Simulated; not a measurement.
## Hf2CO2/Hf2CO2 (MXene multilayer): converging the G0W0 gap

Wanted: a G0W0 gap for Hf2CO2/Hf2CO2 (MXene multilayer) that is converged in bands and cutoff, or an estimate of the limit.

Program: an electronic-structure code. Level of theory: G0W0 on PBE, plane waves, PAW; PAW set soft_1. Results are calculated unless marked as measured.

## 1. Starting point

The cell holds 10 atoms: 2 C, 4 Hf and 4 O. Cell: a = 3.297 Å, b = 3.297 Å, c = 44.800 Å, α = 90.0°, β = 90.0°, γ = 120.0°. Regions: layer 1 (Hf2CO2), 5 atoms (1 C, 2 Hf and 2 O); layer 2 (Hf2CO2), 5 atoms (1 C, 2 Hf and 2 O). Vacuum lies along c.

The structure was relaxed with PBE-D3(BJ). The runs that relaxed it are not among those shown. Spin-orbit coupling is left out unless a step names it. The Coulomb interaction is cut off across the vacuum.

## 2. 141 empty bands, screening to 28 eV

G0W0 replaces the xc potential by the self-energy, built once from these orbitals. Only a window of levels is corrected, while the sums run over the empty bands that the input names. This step takes PAW set soft_1 files.

The input, input.yaml:

```yaml
crystal:
  lattice:
    - [3.2974351073, 0.0, 0.0]
    - [-1.6487175537, 2.8556625703, 0.0]
    - [0.0, 0.0, 44.8]
  atoms:
    - { symbol: C, position: [0.0, 0.0, 0.430703931] }
    - { symbol: Hf, position: [0.3333333333, 0.6666666667, 0.4613417493] }
    - { symbol: Hf, position: [0.6666666667, 0.3333333333, 0.4001300742] }
    - { symbol: O, position: [0.6666666667, 0.3333333333, 0.4807857676] }
    - { symbol: O, position: [0.3333333333, 0.6666666667, 0.3795769076] }
    - { symbol: C, position: [0.0, 0.0, 0.569296069] }
    - { symbol: Hf, position: [0.3333333333, 0.6666666667, 0.5998699258] }
    - { symbol: Hf, position: [0.6666666667, 0.3333333333, 0.5386582507] }
    - { symbol: O, position: [0.6666666667, 0.3333333333, 0.6204230924] }
    - { symbol: O, position: [0.3333333333, 0.6666666667, 0.5192142324] }
  periodic: [true, true, false]
kpoints:
  mp_grid: { grid: [6, 6, 1] }
hamiltonian:
  xc: pbe
  pseudopotentials: { kind: paw, paw: { folder: soft_1 } }
scf:
  occupations: { method: fixed }
gw:
  n_empty_bands: 141
  ecut_chi: 28
  qp_bands: [v3, c3]
  qp_kpoints: band_edges
  screening: { model: contour_deformation }
```

Command:

```console
> dft run input.yaml --threads 8 --pin off --max-ram 17510MiB --backend cpu --events-out ev --progress --plain --runs-dir out
```

Numbers of over 12 decimals in the logs are rounded to 6 here.

What it wrote:

```text
Engine: dft, aarch64-unknown-linux-gnu
Pseudopotentials: kind: paw
Pseudopotential: C, paw, valence charge 4, recommended cutoff 420 eV (normal), soft_1/C.paw
Pseudopotential: Hf, paw, valence charge 26, recommended cutoff 420 eV (normal), soft_1/Hf.paw
Pseudopotential: O, paw, valence charge 6, recommended cutoff 420 eV (normal), soft_1/O.paw
Functional definition: PBE
  parameter kappa = 0.804
  parameter beta = 0.066725
  exchange = pbe_x(kappa = kappa, mu = beta*pi^2/3)
  correlation = pbe_c(beta = beta)
Crystal: 10 atoms, lattice volume = 421.853 Å³
Basis set: ecut = 420 eV, 8393 PW (Γ)
Bands: 82, of which v1, the nominal top of the filled ones, is band 68 counted from 1 (67 counted from 0)
Symmetry: 12 space group operations
Space group: P-3m1 (ITA 164), of the structure as read, at distance tolerance 7.5e-5 Å
k-points: 7 of 36
Non-local potential: C, projectors of the file, l = 0: 2, l = 1: 2, l = 2: 1
Non-local potential: Hf, projectors of the file, l = 0: 3, l = 1: 2, l = 2: 2, l = 3: 3
Non-local potential: O, projectors of the file, l = 0: 2, l = 1: 2, l = 2: 1
PAW form: soft (Blöchl's): semilocal exchange-correlation on the pseudo side does not see the compensation charge
PAW one-centre angular grid: C, 110 points (default); XC on 64 Gauss nodes
PAW one-centre angular grid: Hf, 590 points (default); XC on 64 Gauss nodes
PAW one-centre angular grid: O, 110 points (default); XC on 64 Gauss nodes
Initial density: superposition of atomic densities (neutral atoms: chi_scale 0, normalization atom)
Initial wavefunctions: pseudopotential atomic-orbital guess
Functional: x = pbe(κ = 0.804, μ = 0.219515), c = pbe(β = 0.066725)
SCF iter   1: F=—  HF=-65685.859891 eV  |F-HF|=—  |Δ(HF+E_count)|=         —  Δρ=9.50e-2  dr2=4.73e1  ethr=3.10e-3  ⟨swp⟩=6.1  Hψ=2757  notcnv=0  defer=80
preconditioner: auto → Resta (q_TF=auto, 2.259 Å⁻¹)  ε∞=2.4  [insulator: Δε(μ)=3.079 eV  Ē_g=17.441 eV  n_scr=74 (ndim 8)  ℏωp=20.5 eV  f_vac=0.696  ε∞_Penn≈2.4  vacuum switching on, ρ_ref=2.2e-2 e/Å³]
SCF iter   2: F=—  HF=-65674.032248 eV  |F-HF|=—  |Δ(HF+E_count)|=    1.18e1  Δρ=4.11e-2  dr2=4.13e0  ethr=3.10e-3  ⟨swp⟩=4.9  Hψ=1664  notcnv=0  defer=84
SCF iter   3: F=—  HF=-65673.221076 eV  |F-HF|=—  |Δ(HF+E_count)|=   8.11e-1  Δρ=1.43e-2  dr2=7.70e-1  ethr=3.03e-3  ⟨swp⟩=2.7  Hψ=1070  notcnv=0  defer=81
SCF iter   4: F=—  HF=-65673.169681 eV  |F-HF|=—  |Δ(HF+E_count)|=   5.14e-2  Δρ=1.01e-2  dr2=5.23e-1  ethr=5.67e-4  ⟨swp⟩=3.1  Hψ=1419  notcnv=0  defer=82
SCF iter   5: F=—  HF=-65673.135467 eV  |F-HF|=—  |Δ(HF+E_count)|=   3.42e-2  Δρ=3.16e-3  dr2=1.66e-1  ethr=3.85e-4  ⟨swp⟩=4.3  Hψ=972  notcnv=0  defer=84
SCF iter   6: F=—  HF=-65673.118425 eV  |F-HF|=—  |Δ(HF+E_count)|=   1.70e-2  Δρ=1.10e-3  dr2=4.08e-3  ethr=1.22e-4  ⟨swp⟩=3.3  Hψ=966  notcnv=0  defer=82
SCF iter   7: F=—  HF=-65673.119056 eV  |F-HF|=—  |Δ(HF+E_count)|=   6.31e-4  Δρ=4.18e-4  dr2=7.65e-4  ethr=3.00e-6  ⟨swp⟩=4.4  Hψ=1564  notcnv=0  defer=84
SCF iter   8: F=—  HF=-65673.118885 eV  |F-HF|=—  |Δ(HF+E_count)|=   1.70e-4  Δρ=2.03e-4  dr2=2.06e-4  ethr=5.62e-7  ⟨swp⟩=3.4  Hψ=1264  notcnv=0  defer=84
SCF iter   9: F=—  HF=-65673.118863 eV  |F-HF|=—  |Δ(HF+E_count)|=   2.17e-5  Δρ=6.28e-5  dr2=1.10e-5  ethr=1.52e-7  ⟨swp⟩=3.9  Hψ=1063  notcnv=0  defer=84
SCF iter  10: F=—  HF=-65673.118880 eV  |F-HF|=—  |Δ(HF+E_count)|=   1.66e-5  Δρ=2.49e-5  dr2=2.75e-6  ethr=8.06e-9  ⟨swp⟩=4.7  Hψ=1696  notcnv=0  defer=79
SCF iter  11: F=—  HF=-65673.118880 eV  |F-HF|=—  |Δ(HF+E_count)|=   2.70e-7  Δρ=1.48e-5  dr2=1.00e-6  ethr=2.02e-9  ⟨swp⟩=3.3  Hψ=1145  notcnv=0  defer=79
SCF iter  12: F=-65673.118880 eV  HF=-65673.118880 eV  |F-HF|=5.79e-9  |Δ(HF+E_count)|=   1.22e-7  Δρ=3.46e-6  dr2=4.49e-8  ethr=7.35e-11  ⟨swp⟩=25.9  Hψ=6769  notcnv=0
SCF 1 converged in 12 iterations: F = -65673.118880 eV  dr2 = 4.49e-8
  greatest PAW one-centre occupation: 0.999 electrons in one spin orbital (limit 2), on the Hf atom at site 7 (counted from 0), in its partial waves of l = 0
NSCF: frozen V_eff on 7 k-points
G₀W₀ screening: q 1/7
[... further progress lines ...]
SCF converged after 12 iterations
Free energy (F): -65673.118880 eV
Harris-Foulkes:  -65673.118880 eV  (|F-HF|=5.79e-9)
Internal energy: -65673.118880 eV  (E = F + TS)
E sigma→0 (E₀):  -65673.118880 eV
Fermi energy:    -5.296302 eV
--- Per-component energies (eV) ---
  E_band       = -2927.398467
  E_kinetic    = 2470.928905
  E_local      = -1302890.725753  (includes V_loc(G=0)·N_el)
  E_nonlocal   = 506.920498
  E_hartree    = 649463.208902
  E_xc         = -1447.242368
  E_vxc        = -1501.795308  (∫ρ·V_xc dr)
  E_paw        = -31647.990955  (= ΣΔE_a)
  E_vpaw       = -439.155933  (= ΣTr[D̂ρ^β])
  E_aug_tail   = 0.003246  (compensation charges beyond the density's cutoff)
  E_ewald      = 617871.778646
  E_smearing   = -0.000000  (= −TS)
  E_closure    = 0.000000  (closes the sum)
  Σ components = -65673.118880   (vs F -65673.118880, Δ=0.00e0)
--- Band table (eV; the first three rows and the last of 7) ---
  k-point 0: bands = [... 64 lower, -5.3410, -5.3410, -5.2963, -5.2963, -3.1948, -3.1948, -3.0439, -3.0439, ... 10 higher]
  k-point 1: bands = [... 64 lower, -6.3361, -6.1838, -6.0927, -5.9618, -3.5729, -3.4132, -2.3259, -2.2978, ... 10 higher]
  k-point 2: bands = [... 64 lower, -6.8302, -6.5586, -6.5188, -6.4956, -4.2118, -3.7618, -1.7430, -1.5154, ... 10 higher]
  k-point 6: bands = [... 64 lower, -7.7344, -7.7118, -7.6805, -7.6805, -2.9154, -2.7870, -1.8441, -1.8441, ... 10 higher]
  ° read free of the cell's end (the report's vacuum.weakly_bound_levels)
--- G₀W₀: contour deformation, 7 samples at zero and on the imaginary axis and 2 off it, 36 q-points, 141 empty bands' worth ---
  eigenvalues of the whole cell's RPA ε∞ on this k-mesh (on a slab, of 1 + 4πα/V) = 1.2393, 4.4560, 4.4560; static W/v taken at q = 0 is 0.386122
  gw.qp_kpoints: band_edges: 6 of 7 stored k-points solved, in 1 pass; an edge of the gap read off the rows below is read off those points alone
    valence top: of the k-points left out ik 5 came nearest to being solved in a further pass, in band 68 (counted from 1, as in the quasiparticle table): it holds the edge there only if its correction is more favourable than any solved in that band by at least 1.566 eV; those differ by 0.392 eV
    conduction bottom: of the k-points left out ik 5 came nearest to being solved in a further pass, in band 69 (counted from 1, as in the quasiparticle table): it holds the edge there only if its correction is more favourable than any solved in that band by at least 1.045 eV; those differ by 0.274 eV
    ik  band        ε_KS         Σx   Σc(E_QP)       V_xc       Z   E_QP_lin       E_QP  E_QP is
     0    66     -5.3410   -19.5775     2.3872   -17.5099  0.7644    -5.0234    -5.0214  root
     0    67     -5.2963   -19.6904     2.4051   -17.6075  0.7648    -4.9761    -4.9741  root
     0    68     -5.2963   -19.6904     2.4051   -17.6075  0.7648    -4.9761    -4.9741  root
     0    69     -3.1948   -11.5328    -3.9930   -16.6871  0.7743    -1.9883    -2.0336  root
     0    70     -3.1948   -11.5328    -3.9930   -16.6871  0.7743    -1.9883    -2.0336  root
     0    71     -3.0439   -11.7157    -4.0190   -16.9138  0.7718    -1.8153    -1.8649  root
     1    66     -6.1838   -21.5010     3.1956   -18.3645  0.7565    -6.1247    -6.1247  root
     1    67     -6.0927   -18.6151     2.2906   -16.6049  0.7598    -5.8141    -5.8123  root
     1    68     -5.9618   -18.8938     2.3189   -16.8661  0.7613    -5.6723    -5.6706  root
     1    69     -3.5729   -11.6959    -3.7119   -16.4451  0.7754    -2.5022    -2.5356  root
     1    70     -3.4132   -11.9903    -3.6438   -16.6640  0.7735    -2.3492    -2.3833  root
     1    71     -2.3259   -11.9437    -4.2075   -17.3636  0.7630    -1.0553    -1.1135  root
     2    66     -6.5586   -18.8012     2.6231   -16.4168  0.7543    -6.3213    -6.3200  root
     2    67     -6.5188   -20.8916     3.1561   -17.8303  0.7539    -6.4242    -6.4240  root
     2    68     -6.4956   -18.9459     2.6321   -16.5534  0.7552    -6.2574    -6.2559  root
     2    69     -4.2118   -12.1800    -3.2614   -16.3755  0.7778    -3.2541    -3.2777  root
     2    70     -3.7618   -12.9300    -3.2014   -17.0960  0.7712    -2.7687    -2.7972  root
     2    71     -1.7430   -11.0946    -4.5398   -16.8193  0.7525    -0.5172    -0.5582  root
     3    66     -6.6381   -21.1429     3.2923   -17.9337  0.7519    -6.5552    -6.5550  root
     3    67     -6.5214   -19.2923     2.7869   -16.7251  0.7543    -6.3028    -6.3017  root
     3    68     -6.5148   -19.5044     2.8283   -16.8828  0.7546    -6.3091    -6.3081  root
     3    69     -4.5292   -12.2759    -3.0892   -16.2527  0.7789    -3.6218    -3.6417  root
     3    70     -3.9200   -13.1025    -3.0939   -17.1377  0.7708    -2.9513    -2.9787  root
     3    71     -1.8031   -11.1603    -4.5705   -16.9237  0.7496    -0.5728    -0.6103  root
[...]
4    70     -3.2618   -12.0122    -3.7554   -16.8511  0.7709    -2.1382    -2.1783  root
     4    71     -2.3411   -12.3869    -3.8808   -17.4241  0.7593    -1.1360    -1.1847  root
     6    66     -7.7118   -18.6856     3.2309   -15.6109  0.7338    -7.5563    -7.5556  root
     6    67     -7.6805   -21.8163     3.8096   -17.9364  0.7275    -7.7510    -7.7508  root
     6    68     -7.6805   -21.8163     3.8096   -17.9364  0.7275    -7.7510    -7.7508  root
     6    69     -2.9154   -11.9164    -4.0987   -17.1401  0.7687    -1.7453    -1.7905  root
     6    70     -2.7870   -11.9075    -4.1930   -17.2544  0.7663    -1.5814    -1.6330  root
     6    71     -1.8441   -10.7949    -4.4700   -16.4443  0.7543    -0.6058    -0.6647  root
```

It took 67 s on 8 threads of Arm Neoverse V1, shared host; peak memory 2.3 GiB.

This step gave:

- bands summed: 209
- plane waves in the screening matrix: 177
- q-points in the mesh: 36
- G0W0 gap on the mesh: 1.332 eV
- k of the valence top: 0, 0, 0
- k of the conduction bottom: 0, -0.5, 0
- starting gap on the mesh: 0.7671 eV
- Z at the valence top: 0.7648
- Z at the conduction bottom: 0.7789
- least direct G0W0 gap on the computed points: 2.660 eV

The gap on the mesh goes from 0.77 eV to 1.33 eV, a correction of +0.57 eV. Between the two edge states, bare exchange in place of the xc potential would open the gap by 6.06 eV, and correlation takes back 5.49 eV.

## 3. 338 empty bands, screening to 50 eV

Bands and screening cutoff are moved together, since each hides the error of the other.

input.yaml: that of step 2 with these lines changed.

```diff
@@ -24,5 +24,6 @@
   occupations: { method: fixed }
+  convergence: { dr2_threshold: 1.0e-10 }
 gw:
-  n_empty_bands: 141
-  ecut_chi: 28
+  n_empty_bands: 338
+  ecut_chi: 50.0
   qp_bands: [v3, c3]
```

What it wrote:

```text
[...]
Crystal: 10 atoms, lattice volume = 421.853 Å³
Basis set: ecut = 420 eV, 8393 PW (Γ)
Bands: 82, of which v1, the nominal top of the filled ones, is band 68 counted from 1 (67 counted from 0)
[... 1 set-up line as in the run before ...]
[...]
k-points: 7 of 36
[...]
SCF iter   1: F=—  HF=-65685.859891 eV  |F-HF|=—  |Δ(HF+E_count)|=         —  Δρ=9.50e-2  dr2=4.73e1  ethr=3.10e-3  ⟨swp⟩=6.1  Hψ=2757  notcnv=0  defer=80
[...]
SCF iter  16: F=-65673.118880 eV  HF=-65673.118880 eV  |F-HF|=1.38e-9  |Δ(HF+E_count)|=  1.75e-10  Δρ=1.22e-7  dr2=5.23e-11  ethr=1.00e-12  ⟨swp⟩=29.0  Hψ=6819  notcnv=0
SCF 1 converged in 16 iterations: F = -65673.118880 eV  dr2 = 5.23e-11
[...]
NSCF: frozen V_eff on 7 k-points
G₀W₀ screening: q 1/7
[... further progress lines ...]
SCF converged after 16 iterations
Free energy (F): -65673.118880 eV
[...]
Internal energy: -65673.118880 eV  (E = F + TS)
E sigma→0 (E₀):  -65673.118880 eV
Fermi energy:    -5.296165 eV
[...]
--- Band table (eV; the first three rows and the last of 7) ---
  k-point 0: bands = [... 64 lower, -5.3409, -5.3409, -5.2962, -5.2962, -3.1946, -3.1946, -3.0437, -3.0437, ... 10 higher]
  k-point 1: bands = [... 64 lower, -6.3360, -6.1836, -6.0926, -5.9617, -3.5727, -3.4130, -2.3257, -2.2976, ... 10 higher]
  k-point 2: bands = [... 64 lower, -6.8300, -6.5585, -6.5186, -6.4955, -4.2116, -3.7616, -1.7428, -1.5152, ... 10 higher]
  k-point 6: bands = [... 64 lower, -7.7342, -7.7116, -7.6804, -7.6804, -2.9152, -2.7868, -1.8439, -1.8439, ... 10 higher]
  ° read free of the cell's end (the report's vacuum.weakly_bound_levels)
[...]
bands read: the sum over 406 bands ends inside a degenerate multiplet in 1 slot, whose members it reads at an even weight; the widest, k=0: bands 406 to 407 (counted from 1) at 1/2 each
[...]
0    66     -5.3409   -19.5776     2.1622   -17.5099  0.7529    -5.2465    -5.2463  root
     0    67     -5.2962   -19.6904     2.1841   -17.6075  0.7531    -5.1953    -5.1950  root
     0    68     -5.2962   -19.6904     2.1841   -17.6075  0.7531    -5.1953    -5.1950  root
     0    69     -3.1946   -11.5328    -4.2949   -16.6871  0.7685    -2.3131    -2.3353  root
     0    70     -3.1946   -11.5328    -4.2949   -16.6871  0.7685    -2.3131    -2.3353  root
     0    71     -3.0437   -11.7157    -4.3153   -16.9138  0.7657    -2.1361    -2.1609  root
     1    66     -6.1836   -21.5011     3.0911   -18.3645  0.7441    -6.2291    -6.2291  root
     1    67     -6.0926   -18.6151     2.0280   -16.6049  0.7500    -6.0749    -6.0749  root
[...]
6    68     -7.6804   -21.8164     3.7297   -17.9364  0.7161    -7.8312    -7.8306  root
     6    69     -2.9152   -11.9164    -4.3207   -17.1401  0.7616    -1.9858    -2.0122  root
     6    70     -2.7868   -11.9074    -4.4296   -17.2544  0.7593    -1.8394    -1.8693  root
     6    71     -1.8439   -10.7949    -4.7622   -16.4443  0.7481    -0.9267    -0.9566  root
```

It took 2.8 min on 8 threads; peak memory 4.6 GiB.

This step gave:

| Property | Result |
| --- | --- |
| bands summed | 406 |
| plane waves in the screening matrix | 297 |
| q-points in the mesh | 36 |
| G0W0 gap on the mesh | 1.361 eV |
| k of the valence top | 0, 0, 0 |
| k of the conduction bottom | 0, -0.5, 0 |
| starting gap on the mesh | 0.7671 eV |
| Z at the valence top | 0.7531 |
| Z at the conduction bottom | 0.7712 |
| least direct G0W0 gap on the computed points | 2.721 eV |

Against the run with 6×6×1 mesh, 141 empty bands, screening to 28 eV, PAW set soft_1 files, the gap moves by +0.03 eV.

## 4. Convergence and cost

Times are wall times on 8 threads of Arm Neoverse V1, shared host, good to a factor of about two.

```
 mesh           files            frequency  bands summed  cutoff (eV)  start (eV)  G0W0 (eV)     time  host memory (GiB)
6×6×1  PAW set soft_1  contour deformation           209           28       0.767      1.332     67 s                2.3
6×6×1  PAW set soft_1  contour deformation           406           50       0.767      1.361  2.8 min                4.6
```

How the two edges are built up, in eV (the quasiparticle level is the starting level plus Σx plus Σc less Vxc):

```
      run               edge  start      Σx     Σc     Vxc     Z     QP
209 bands        valence top  -5.30  -19.69   2.41  -17.61  0.76  -4.97
209 bands  conduction bottom  -4.53  -12.28  -3.09  -16.25  0.78  -3.64
406 bands        valence top  -5.30  -19.69   2.18  -17.61  0.75  -5.20
406 bands  conduction bottom  -4.53  -12.28  -3.28  -16.25  0.77  -3.83
```

## 5. What came out

| Quantity | Value |
| --- | --- |
| 209 bands, 28 eV | 1.332 eV |
| 406 bands, 50 eV | 1.361 eV |
| estimated limit in bands and cutoff | 1.39 eV |
| mesh and start | 6×6×1, PBE |

**Reading.** A line in one over the bands through the two rungs gives 1.39 eV, +0.03 eV from the top rung; with two points alone it is an unchecked estimate. The rungs stand 0.06 eV (209 bands) and 0.03 eV (406 bands) from it. From 209 to 406 bands the gap moves by +0.03 eV while the time grows 2.5-fold. Σc changes by −0.22 eV at the valence top and −0.19 eV at the conduction bottom, so the levels themselves move more than the gap between them. The mesh in the plane is coarse for a sheet; gap and any exciton binding can still move on denser ones. The many-body steps are scalar-relativistic: spin-orbit coupling is not in them.

[Paths, hosts, dates, memory and timing lines, banners, echoed tables and standing remarks are left out of the program output.]

[Logs are printed without paths, hosts, clocks, repeated set-up lines and the standing remarks that a program may print on its own settings, such as how far it seeks lower states.]

[Runs of the session that timed out or met a known fault of the program may be left out.]

[Cells called generated may have been cut or substituted from an entry of the Crystallography Open Database or the Materials Project.]

[Hosts, paths, dates, database ids (printed as entryN), source tags and the programs' standing remarks are cut or masked in the printed files.]
